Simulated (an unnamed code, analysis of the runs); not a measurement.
# Scatterers in a linear Au chain, part 3 of 3

Wanted: T(E), conductance and thermopower of the chain with each of a few defects.

unnamed code; DFT PBEsol, plane waves, PAW; relaxation of a chain's period (the session's first sound run).

So far, conductance of the junction (G₀): step 5 (the open system, 13 atoms, spin collinear, start atoms) 0.857; step 8 (transmission, 15 atoms, spin none, start network) 0.586.

**11. The open system, 13 atoms, spin collinear, start atoms (run 2)**

This step: DFT PBEsol, plane waves, PAW; transmission of a junction in a chain (unnamed code).

The transmission is computed for this geometry, now with spin, unlike the transmission run before, since moments are present or seeded here.

Contents of input.yaml:

```yaml
crystal:
  lattice:
    - [7.5, 0.0, 0.0]
    - [0.0, 7.5, 0.0]
    - [0.0, 0.0, 33.4248]
  atoms:
    - { symbol: Au, position: [0.5, 0.5, 0.0] }
    - { symbol: Au, position: [0.5, 0.5, 0.075680333] }
    - { symbol: Au, position: [0.5, 0.5, 0.151360666] }
    - { symbol: Au, position: [0.5, 0.5, 0.227040999] }
    - { symbol: Au, position: [0.5, 0.5, 0.3079811355], spin: 0.17 }
    - { symbol: Re, position: [0.5, 0.5, 0.384318902], spin: 3.16 }
    - { symbol: Au, position: [0.5, 0.5, 0.4612806877], spin: 0.14 }
    - { symbol: Au, position: [0.5, 0.5, 0.5439757699], spin: -0.14 }
    - { symbol: Re, position: [0.5, 0.5, 0.6208850415], spin: -3.15 }
    - { symbol: Au, position: [0.5, 0.5, 0.697278667] }
    - { symbol: Au, position: [0.5, 0.5, 0.772959001] }
    - { symbol: Au, position: [0.5, 0.5, 0.848639334] }
    - { symbol: Au, position: [0.5, 0.5, 0.924319667] }
magnetization:
  spin_polarized: true
kpoints:
  mp_grid: { grid: [1, 1, 4] }
scf:
  occupations: { method: fermi_dirac, width: 0.05 }
hamiltonian:
  xc: pbesol
output:
  transmission:
    e_range: [-2, 2]
    de: 0.035
    kmesh: [1, 1]
    reduced_basis: true
    leads: [[12, 0]]
  dos: { projected: true, e_range: [-4, 3] }
  write_potential: true
  write_density: true
  volumetric_format: npy
```

On the command line:

```console
> dft run input.yaml --threads 4 --pin off --max-ram 8192MiB --backend cpu --events-out ev --progress --plain --runs-dir out
```

Run time: 2.4 min. Hardware: 4 threads of Arm Neoverse V2, shared host; peak memory 4.8 GiB; 8.7 min of CPU time.

Numbers from this step:

```
energy at zero smearing                                       : -164519.7061 eV
total moment                                                  : 0.1872 μB
transmission at the energy nearest the Fermi level, spin up   : 0.7287
transmission at the energy nearest the Fermi level, spin down : 0.7320
channels at the energy nearest the Fermi level, spin down     : 3
step of the lead's Hamiltonian                                : 42.7 meV
conductance of the junction                                   : 0.7314 G₀
```

Table of transmission by energy, zero at the Fermi level:

```tsv
energy (eV)	spin up	spin down
-2.00	0.290	0.321
-1.90	0.203	0.220
-1.79	0.152	0.159
-1.69	0.125	0.122
-1.58	0.189	0.117
-1.54	0.795	0.150
-1.48	0.0177	0.0399
-1.37	0.115	0.0191
-1.33	0.690	0.0374
-1.23	0.0414	0.0108
-1.12	0.806	0.914
-1.05	0.958	0.717
-1.02	0.910	0.663
-0.92	0.717	0.670
-0.81	0.930	0.872
-0.74	1.02	0.964
-0.70	1.00	0.972
-0.60	0.924	0.910
-0.49	0.860	0.830
-0.39	0.797	0.790
-0.28	0.788	0.783
-0.18	0.780	0.780
-0.07	0.723	0.729
-0.01	0.729	0.732
0.07	0.735	0.737
0.17	0.742	0.742
0.28	0.747	0.744
0.38	0.752	0.744
0.48	0.759	0.744
0.59	0.768	0.746
0.69	0.780	0.751
0.80	0.795	0.759
0.91	0.812	0.770
1.01	0.832	0.785
1.11	0.854	0.804
1.22	0.880	0.830
1.32	0.947	0.907
1.36	0.780	0.197
1.47	0.898	0.835
1.57	0.923	0.871
1.68	0.942	0.898
1.78	0.957	0.921
1.89	0.969	0.942
1.99	0.979	0.960
```

Open channels of the lead against energy, zero at the Fermi level:

```tsv
energy (eV)	spin up	spin down
-2.000	3	3
-1.790	3	3
-1.615	3	3
-1.405	5	5
-1.195	5	5
-0.985	6	6
-0.810	4	4
-0.600	4	4
-0.390	4	4
-0.215	4	4
-0.005	3	3
0.205	1	1
0.415	1	1
0.590	1	1
0.800	1	1
1.010	1	1
1.185	1	1
1.395	1	1
1.605	1	1
1.815	1	1
```

Projected DOS an atom over height of the atomic layer and energy from the Fermi level. Layers: Au Au Au Au Au Re Au Au Re Au Au Au Au (hydrogen named only where alone); broadened by a Gaussian of 0.15 eV, since few k-points sample the long cell.

Values in states/eV, 22 rows by 13 columns, each cell a mean:
```
 0.1  0.2  0.3  0.2  0.5  7.8  0.5  0.5  8.2  0.5  0.2  0.3  0.2
 0.1  0.2  0.3  0.1  0.2  1.7  0.2  0.2  2.0  0.2  0.1  0.2  0.2
 0.1  0.1  0.1  0.1  0.1  0.2  0.1  0.1  0.2  0.1  0.1  0.1  0.1
 0.4  0.1  0.2  0.4  0.1  0.1  0.2  0.2  0.1  0.1  0.3  0.2  0.1
 0.5  0.2  0.4  0.4  0.1  0.2  0.2  0.2  0.2  0.1  0.4  0.4  0.2
 1.2  1.3  1.0  0.7  0.2  0.2  0.2  0.2  0.3  0.2  0.7  0.9  1.2
 2.8  3.5  2.6  2.0  0.6  0.8  0.4  0.5  0.9  0.7  1.8  2.3  3.2
 2.1  2.5  3.1  2.7  1.1  1.9  0.8  0.7  1.7  1.1  2.5  3.1  2.5
 1.9  2.6  3.9  2.8  1.2  2.2  1.2  1.1  1.9  1.1  2.2  3.7  2.9
 4.7  5.7  6.3  5.7  1.4  1.5  1.3  1.2  1.5  1.1  3.7  5.9  5.8
 8.4  6.9  6.4 10.0  2.0  1.3  1.4  1.4  1.5  1.8  8.7  6.9  6.7
 6.6  5.3  5.6  6.2  3.0  3.3  2.6  2.6  3.2  3.1  7.9  5.4  5.3
 3.2  4.2  2.1  3.2  5.3  2.6  4.6  4.4  3.1  3.9  4.3  2.8  4.3
 1.0  1.6  0.8  1.8  8.3  1.5  8.2  8.1  1.3  8.1  2.0  1.0  1.6
 1.9  0.7  1.7  1.4  4.6  3.0  7.2  7.4  2.9  6.2  1.3  1.8  0.7
 1.2  1.0  1.7  1.0  2.3  1.6  4.1  3.8  2.0  2.0  0.8  1.7  1.0
 1.2  1.7  2.2  1.2  3.1  0.6  2.0  1.8  0.7  1.3  0.6  2.1  1.9
 2.7  2.4  2.1  1.8  3.7  0.5  2.3  2.7  0.4  2.0  1.1  1.5  2.3
 2.1  1.7  1.4  1.1  1.9  0.8  2.3  2.6  0.6  3.3  2.2  1.6  1.5
 0.6  0.3  0.4  0.5  1.6  1.5  2.2  1.7  1.3  2.9  1.4  0.8  0.4
 0.2  0.2  0.2  0.2  0.7  0.6  0.8  1.0  0.9  1.5  0.5  0.3  0.2
 0.1  0.3  0.4  0.1  0.6  0.2  0.3  0.6  0.2  0.5  0.2  0.3  0.4
```
Columns: height of the atomic layer (Å) from 0 to 30.9; rows upwards: energy from the Fermi level (eV) from -3.98 to 1.47.

Site moment by atom:

```tsv
atom	site moment (μB)
Au1	0.03
Au2	0.02
Au3	0.00
Au4	0.02
Au5	0.17
Re6	3.16
Au7	0.14
Au8	-0.14
Re9	-3.15
Au10	-0.16
Au11	0.00
Au12	0.04
Au13	0.04
```

The conductance is 0.731 G₀, with 3 spin-up and 3 spin-down channels open in the lead. The lead's Hamiltonian steps by 42.7 meV, which the program calls too much for a lead.

**12. Conductance and thermopower from T(E), 13 atoms (run 2)**

This step: Landauer integrals over the computed T(E), interpolated linearly between its energies (analysis of the runs above).

This step gave:

```yaml
conductance_at_300_k_interpolated_from_t_e: 0.7315 G₀
thermopower_at_300_k: -0.2983 μV/K
lorenz_number_over_l0: 1.006
spin_polarisation_of_the_transmission: -0.2236 %
```

T(E) held rigid; rough near sharp steps of T(E). Conductance at 300 K against shift of the leads' level:

shift of the leads' level (eV), conductance at 300 K (G₀) and a bar:
```
    -1.65      0.136 ##
    -1.55      0.254 ######
    -1.40      0.077 
    -1.30      0.120 #
    -1.20      0.271 #######
    -1.10      0.801 #########################
    -0.95      0.726 ######################
    -0.85      0.803 #########################
    -0.75      0.961 ##############################
    -0.65      0.951 ##############################
    -0.50      0.850 ##########################
    -0.40      0.802 #########################
    -0.30      0.787 ########################
    -0.15      0.762 #######################
    -0.05      0.732 ######################
     0.05      0.735 ######################
     0.15      0.741 #######################
     0.30      0.746 #######################
     0.40      0.749 #######################
     0.50      0.752 #######################
     0.65      0.762 #######################
     0.75      0.771 ########################
     0.85      0.783 ########################
     0.95      0.798 ########################
     1.10      0.826 #########################
     1.20      0.850 ##########################
     1.30      0.841 ##########################
     1.40      0.778 ########################
     1.55      0.891 ############################
     1.65      0.914 ############################
```

T(E) held rigid; rough near sharp steps of T(E). Thermopower at 300 K against shift of the leads' level:

```tsv
shift of the leads' level (eV)	thermopower at 300 K (μV/K)
-1.65	-23.7
-1.55	-4.50
-1.40	-67.4
-1.30	40.4
-1.20	-147
-1.10	-15.6
-0.95	2.99
-0.85	-15.3
-0.75	-5.41
-0.65	4.22
-0.50	5.13
-0.40	2.92
-0.30	0.492
-0.15	3.64
-0.05	0.923
0.05	-0.616
0.15	-0.489
0.30	-0.267
0.40	-0.310
0.50	-0.458
0.65	-0.783
0.75	-1.02
0.85	-1.26
0.95	-1.49
1.10	-1.89
1.20	-1.90
1.30	8.63
1.40	-10.1
1.55	-2.43
1.65	-1.68
```

The two levels move by half the bias each and T(E) is held rigid. Current from the zero-bias T(E) against bias:

```tsv
bias (V)	current from the zero-bias T(E) (μA)
0.000	0
0.100	5.67
0.200	11.4
0.300	17.1
0.400	23.0
0.500	28.9
0.600	34.9
0.700	40.8
0.800	46.8
0.900	52.8
1.000	59.0
1.100	65.2
1.200	71.7
1.300	78.2
1.400	84.9
1.500	91.7
1.600	98.3
1.700	105
1.800	111
1.900	116
2.000	122
```

The thermopower is -0.298 μV/K. The Lorenz ratio is 1.01, where the Wiedemann-Franz law gives 1. Moving the level by up to 0.1 eV either way gives -0.62 to 3.1 μV/K.

**13. What came out**

```
conductance of the perfect wire                     : 1.85 G₀
conductance, one Au replaced by Fe                  : 0.857 G₀
thermopower, one Au replaced by Fe                  : 1.13 μV/K
conductance, SS set into the chain                  : 0.586 G₀
thermopower, SS set into the chain                  : 11.2 μV/K
conductance, two Au replaced by Re, 3 periods apart : 0.731 G₀
thermopower, two Au replaced by Re, 3 periods apart : -0.298 μV/K
```

In words: Summed over the computed window, 32 % of the lead's open channels pass the defect; the conductance at 300 K is 0.857 G₀. With one Au replaced by Fe, 45 % of the conductance of that run's own lead (1.89 G₀) is left. With SS set into the chain, 25 % of the conductance of that run's own lead (2.38 G₀) is left, but 32 % of the perfect wire's own run (1.85 G₀): the two leads differ, so the share is not well defined. With two Au replaced by Re, 3 periods apart, 27 % of the conductance of that run's own lead (2.75 G₀) is left, but 39 % of the perfect wire's own run (1.85 G₀): the two leads differ, so the share is not well defined. Transport is coherent and elastic here: the atoms are frozen, so scattering by vibrations plays no part. In 2 junction runs the lead taken from the cell conducts 2.38 G₀ to 2.75 G₀ against 1.85 G₀ for the perfect chain's own run, a sign of another magnetic state or a shifted level there. The free region is short: held atoms still bear up to 1.1 eV/Å after a relaxation. Spin-orbit coupling is left out, which matters for the bands of heavy atoms. No search over magnetic orders was made; another may lie lower. In 2 runs the program finds the step of the lead's Hamiltonian too large, so longer leads may change the transmission. One term of the program's error estimate for a conductance, of a junction or of the perfect wire, reaches 18 % in this session. A cell with an odd number of electrons ran without spin; a level of the scatterer near the Fermi level could split if spin were allowed. Conductances of a perfect chain off the multiples of half a G0 come from band edges within the thermal window; the square box also splits pairs of bands that an isolated chain keeps degenerate, which moves such edges. The lead's cell of one atom keeps the chain straight and evenly spaced; a zigzag or dimerised form may lie lower.

[Logs are printed without paths, hosts, clocks, repeated set-up lines and the standing remarks that a program may print on its own settings, such as how far it seeks lower states.]

[Hosts, paths, dates, database ids (printed as entryN), source tags and the programs' standing remarks are cut or masked in the printed files.]
